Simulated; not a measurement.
# A low-energy model for TiSe2 (1H sheet): bands, U and J, part 2 of 2

Aim: U, U′ and J for the Ti d shell of TiSe2 (1H sheet).

Non-magnetic PBE, then constrained RPA, plane waves, PAW.

So far. Step 2 (PBE bands and orbital weights): The gap is indirect, with the least direct gap 0.33 eV higher. Step 3 (Constrained RPA: Ti d, bands c1 to c5, 6×6×1 mesh …): On the Ti d shell, screening brings the on-site interaction from 12.2 eV down to U = 2.01 eV.

### 4. Constrained RPA: Ti d + anion p, bands v6 to c5, 6×6×1 mesh, medium accuracy

Level of this step: constrained RPA on PBE, plane waves, PAW.

Input file input.yaml:

```yaml
crystal:
  lattice:
    - [-3.02516119, 1.74657763, 0.0]
    - [0.0, -3.49315525, 0.0]
    - [0.0, 0.0, 30.36808379]
  atoms:
    - { symbol: Ti, position: [0.0, 0.0, 0.3120989803] }
    - { symbol: Se, position: [0.3333333333, 0.6666666667, 0.3654048263] }
    - { symbol: Se, position: [0.3333333333, 0.6666666667, 0.2587931343] }
  periodic: [true, true, false]
kpoints:
  mp_grid: { grid: [12, 12, 1] }
hamiltonian:
  xc: pbe
scf:
  occupations: { method: gaussian, width: 0.08 }
  n_extra_bands: 19
  max_iter: 150
  lower_state_search: "off"
output:
  crpa:
    kmesh: [6, 6, 1]
    target_bands: [v6, c5]
    projections: [{ species: Ti, l: d, shell: 3 }, { species: Se, l: p, shell: 4 }]
  local_orbitals:
    kmesh: [12, 12, 1]
    orbitals: [{ species: Ti, l: d, shell: 3 }, { species: Se, l: p, shell: 4 }]
    window: { bands: [v6, c5] }
    seedname: lo
```

Started as:

```bash
> dft run input.yaml --threads 8 --pin off --max-ram 14745MiB --backend cpu --events-out ev --progress --plain --runs-dir out
```

Numbers of over 12 decimals in the logs are rounded to 6 here.

Log:

```text
[...]
Crystal: 3 atoms, lattice volume = 320.910 Å³
Basis set: ecut = 420 eV, 6239 PW (Γ)
Bands: 41, of which v1, the nominal top of the filled ones, is band 22 counted from 1 (21 counted from 0)
Symmetry: 12 space group operations
[...]
k-points: 19 of 144 (time reversal used)
[...]
SCF iter   1: F=—  HF=-13440.838749 eV  |F-HF|=—  |Δ(HF+E_count)|=         —  Δρ=2.93e-3  dr2=5.17e-2  ethr=1.77e-3  ⟨swp⟩=9.9  Hψ=4868  notcnv=0  defer=122
[...]
SCF iter   8: F=-13440.834348 eV  HF=-13440.834348 eV  |F-HF|=6.54e-8  |Δ(HF+E_count)|=   9.55e-7  Δρ=3.98e-6  dr2=8.15e-8  ethr=2.27e-10  ⟨swp⟩=18.2  Hψ=6561  notcnv=0
SCF 1 converged in 8 iterations: F = -13440.834348 eV  dr2 = 8.15e-8
[...]
cRPA screening: q 1/36
cRPA screening: q 2/36
cRPA screening: q 4/36 (q-point 3)
cRPA screening: q 6/36 (q-point 4)
cRPA screening: q 7/36
cRPA screening: q 11/36 (q-point 8)
cRPA screening: q 15/36 (q-point 9)
cRPA screening: q 19/36 (q-point 13)
cRPA screening: q 23/36 (q-point 14)
cRPA screening: q 27/36 (q-point 15)
cRPA screening: q 29/36 (q-point 18)
cRPA screening: q 31/36 (q-point 19)
cRPA screening: q 33/36 (q-point 20)
SCF converged after 8 iterations
Free energy (F): -13440.834348 eV
[...]
Internal energy: -13440.834348 eV  (E = F + TS)
E sigma→0 (E₀):  -13440.834348 eV
Fermi energy:    -5.871886 eV
[...]
--- Band table (eV; the first three rows and the last of 19) ---
  k-point 0: bands = [... 18 lower, -7.0328, -6.7397, -6.1713, -6.1713, -4.6845, -3.0475, -3.0475, -2.8610, ... 15 higher]
  k-point 1: bands = [... 18 lower, -6.9930, -6.8872, -6.2957, -6.1939, -4.7433, -3.2405, -3.1009, -2.9692, ... 15 higher]
  k-point 2: bands = [... 18 lower, -7.3152, -6.8848, -6.5943, -6.3265, -4.9544, -3.4136, -3.4062, -3.2281, ... 15 higher]
  k-point 18: bands = [... 18 lower, -9.1617, -8.5512, -8.1663, -6.7018, -4.9453, -4.0713, -3.1081, -2.9141, ... 15 higher]
  the weakly bound empty levels are not read free of the cell's end (no_gap_told)
[...]
χ-basis size per q: N_G = 1125..1191
[...]
Each shell's averages of U are screened by what lies outside the whole window alone: parameters of one model of all the shells.
[...]
screened: U = 8.9838 eV, U' = 8.0635 eV, J = 0.4625 eV
      screened, to within: U = 2.3e-2 eV, U' = 2.3e-2 eV, J = 7.8e-4 eV
      bare: V = 16.5920 eV, V' = 15.4481 eV, J = 0.5701 eV
    Site 1, 4P, 3 of 3 p orbitals (Wannier functions 6, 7, 8; wannier90's mr 1, 2, 3):
      screened: U = 6.4373 eV, U' = 5.5932 eV, J = 0.4322 eV
      screened, to within: U = 1.9e-2 eV, U' = 1.9e-2 eV, J = 9.0e-4 eV
      bare: V = 11.2303 eV, V' = 9.9770 eV, J = 0.6405 eV
    Site 2, 4P, 3 of 3 p orbitals (Wannier functions 9, 10, 11; wannier90's mr 1, 2, 3):
      screened: U = 6.4373 eV, U' = 5.5932 eV, J = 0.4322 eV
      screened, to within: U = 1.9e-2 eV, U' = 1.9e-2 eV, J = 9.0e-4 eV
      bare: V = 11.2303 eV, V' = 9.9770 eV, J = 0.6405 eV
[...]
```

Run time: 8.3 min. Hardware: 8 threads of Arm Neoverse V2, shared host; peak memory 3.5 GiB.

This step gave:

```
U                                                 : 8.984 eV
U prime (inter-orbital)                           : 8.064 eV
J                                                 : 0.4625 eV
bare V                                            : 16.59 eV
bare J                                            : 0.5701 eV
stated bound on U                                 : 0.02296 eV
U over bare V                                     : 0.5415
electrons in the window                           : 12
head of the constrained inverse dielectric matrix : 0.8278
least eigenvalue of the projection's overlap      : 0.7020
target functions                                  : 11
bands in the sums                                 : 54
r.m.s. miss of the model bands                    : 2.21e-4 eV
width of the target bands                         : 8.263 eV
weight of the projected orbitals in the window    : 0.9521
```

On the Ti d shell, screening brings the on-site interaction from 16.6 eV down to U = 8.98 eV.

Kanamori averages over each shell's functions. Crpa shells, by row:

```csv
site,element,shell,orbitals,U (eV),U' (eV),J (eV),bare V (eV),bare V' (eV),bare J (eV),bound on U (eV)
1,Ti,3D,5,8.984,8.064,0.4625,16.59,15.45,0.5701,0.02296
2,Se,4P,3,6.437,5.593,0.4322,11.23,9.977,0.6405,0.01815
3,Se,4P,3,6.437,5.593,0.4322,11.23,9.977,0.6405,0.01815
```

Projected local orbitals of the target window. Electronic bands along the path, in eV, zero at the Fermi level; v1 is the highest filled band, c1 the lowest empty one:

```csv
point,v4,v3,v2,v1,c1,c2,c3,c4
Γ,-1.16,-0.87,-0.30,-0.30,1.19,2.82,2.82,3.01
halfway,-2.13,-1.06,-0.87,-0.61,0.60,2.36,2.36,2.62
M,-2.85,-1.62,-0.73,-0.61,0.32,2.00,2.32,3.42
halfway,-2.79,-1.98,-1.84,-0.76,0.67,2.02,2.45,3.16
K,-3.29,-2.68,-2.29,-0.83,0.93,1.80,2.76,2.96
halfway,-2.30,-1.60,-1.18,-0.42,0.55,2.16,2.39,2.49
Γ,-1.16,-0.87,-0.30,-0.30,1.19,2.82,2.82,3.01
```

The same for Kohn-Sham, solved directly:

```csv
point,v4,v3,v2,v1,c1,c2,c3,c4
Γ,-1.16,-0.87,-0.30,-0.30,1.19,2.82,2.82,3.01
M,-2.85,-1.62,-0.73,-0.61,0.32,2.00,2.32,3.42
K,-3.29,-2.68,-2.29,-0.83,0.93,1.80,2.76,2.96
Γ,-1.16,-0.87,-0.30,-0.30,1.19,2.82,2.82,3.01
```

Onsite levels, by row:

```csv
orbital,level less Fermi level (eV)
Ti1 dz2,0.9624
Ti1 dxz,1.364
Ti1 dyz,1.364
Ti1 dx2-y2,0.8666
Ti1 dxy,0.8666
Se2 pz,-1.138
Se2 px,-1.114
Se2 py,-1.114
Se3 pz,-1.138
Se3 px,-1.114
Se3 py,-1.114
```

Largest distinct elements between sites. Hoppings, by row:

```csv
from,to,cell,distance (Å),t (eV)
Se3 pz,Se2 pz,0 0 0,3.238,1.261
Ti1 dxz,Se2 px,-1 -1 0,2.586,1.114
Se3 py,Se3 py,0 -1 0,3.493,0.8276
Se3 py,Ti1 dxy,1 1 0,2.586,-0.7453
Ti1 dyz,Se3 py,0 -1 0,2.586,-0.7348
Ti1 dxz,Se3 pz,-1 -1 0,2.586,0.6779
Se2 py,Ti1 dxz,0 0 0,2.586,0.6567
Se3 px,Se3 px,1 1 0,3.493,0.6012
Ti1 dyz,Se2 pz,0 -1 0,2.586,0.5871
Ti1 dx2-y2,Se2 pz,-1 -1 0,2.586,0.5103
Se2 pz,Ti1 dz2,1 1 0,2.586,-0.4992
Se3 py,Ti1 dxy,0 1 0,2.586,-0.4792
```

### 5. The windows together

Times are wall times on 8 threads of Arm Neoverse V2, shared host, good to a factor of about two.

```csv
target,bands,functions,width (eV),bare V (eV),U (eV),U′ (eV),J (eV),U/V,time
Ti d,c1–c5,5,3.39,12.20,2.01,1.46,0.25,0.17,2.3 min
Ti d + anion p,v6–c5,11,8.26,16.59,8.98,8.06,0.46,0.54,8.3 min
```

### 6. Outcome

| Item | Value |
| --- | --- |
| Ti d | U 2.01 eV, U′ 1.46 eV, J 0.25 eV, bare V 12.2 eV |
| Ti d + anion p | U 8.98 eV, U′ 8.06 eV, J 0.46 eV, bare V 16.6 eV |
| method | constrained RPA on non-magnetic PBE, 6×6×1 mesh, static; search for lower states off |

What this shows: For Ti d, screening cuts the on-site interaction from 12.20 eV to 2.01 eV. U − 2J differs from U′ by +0.04 eV, so the Kanamori relation holds well. U is 0.59 times the width of the target bands. With the window Ti d + anion p U becomes 8.98 eV and the bare V 16.59 eV, so U/V goes from 0.17 to 0.54. The window Ti d is empty, so it holds no transition to leave out and its U is the fully screened RPA value. The parent state is non-magnetic and the interaction static (zero frequency); U depends on the window and the orbitals, so it belongs to this model alone. A window that holds the anion p bands defines a model with explicit ligands; its U belongs to that model and is not the U of DFT+U.

[Paths, hosts, dates, memory and timing lines, banners, echoed tables and standing remarks are left out of the program output.]

[Logs are printed without paths, hosts, clocks, repeated set-up lines and the standing remarks that a program may print on its own settings, such as how far it seeks lower states.]

[Runs of the session that timed out or met a known fault of the program may be left out.]

[Hosts, paths, dates, database ids (printed as entryN), source tags and the programs' standing remarks are cut or masked in the printed files.]
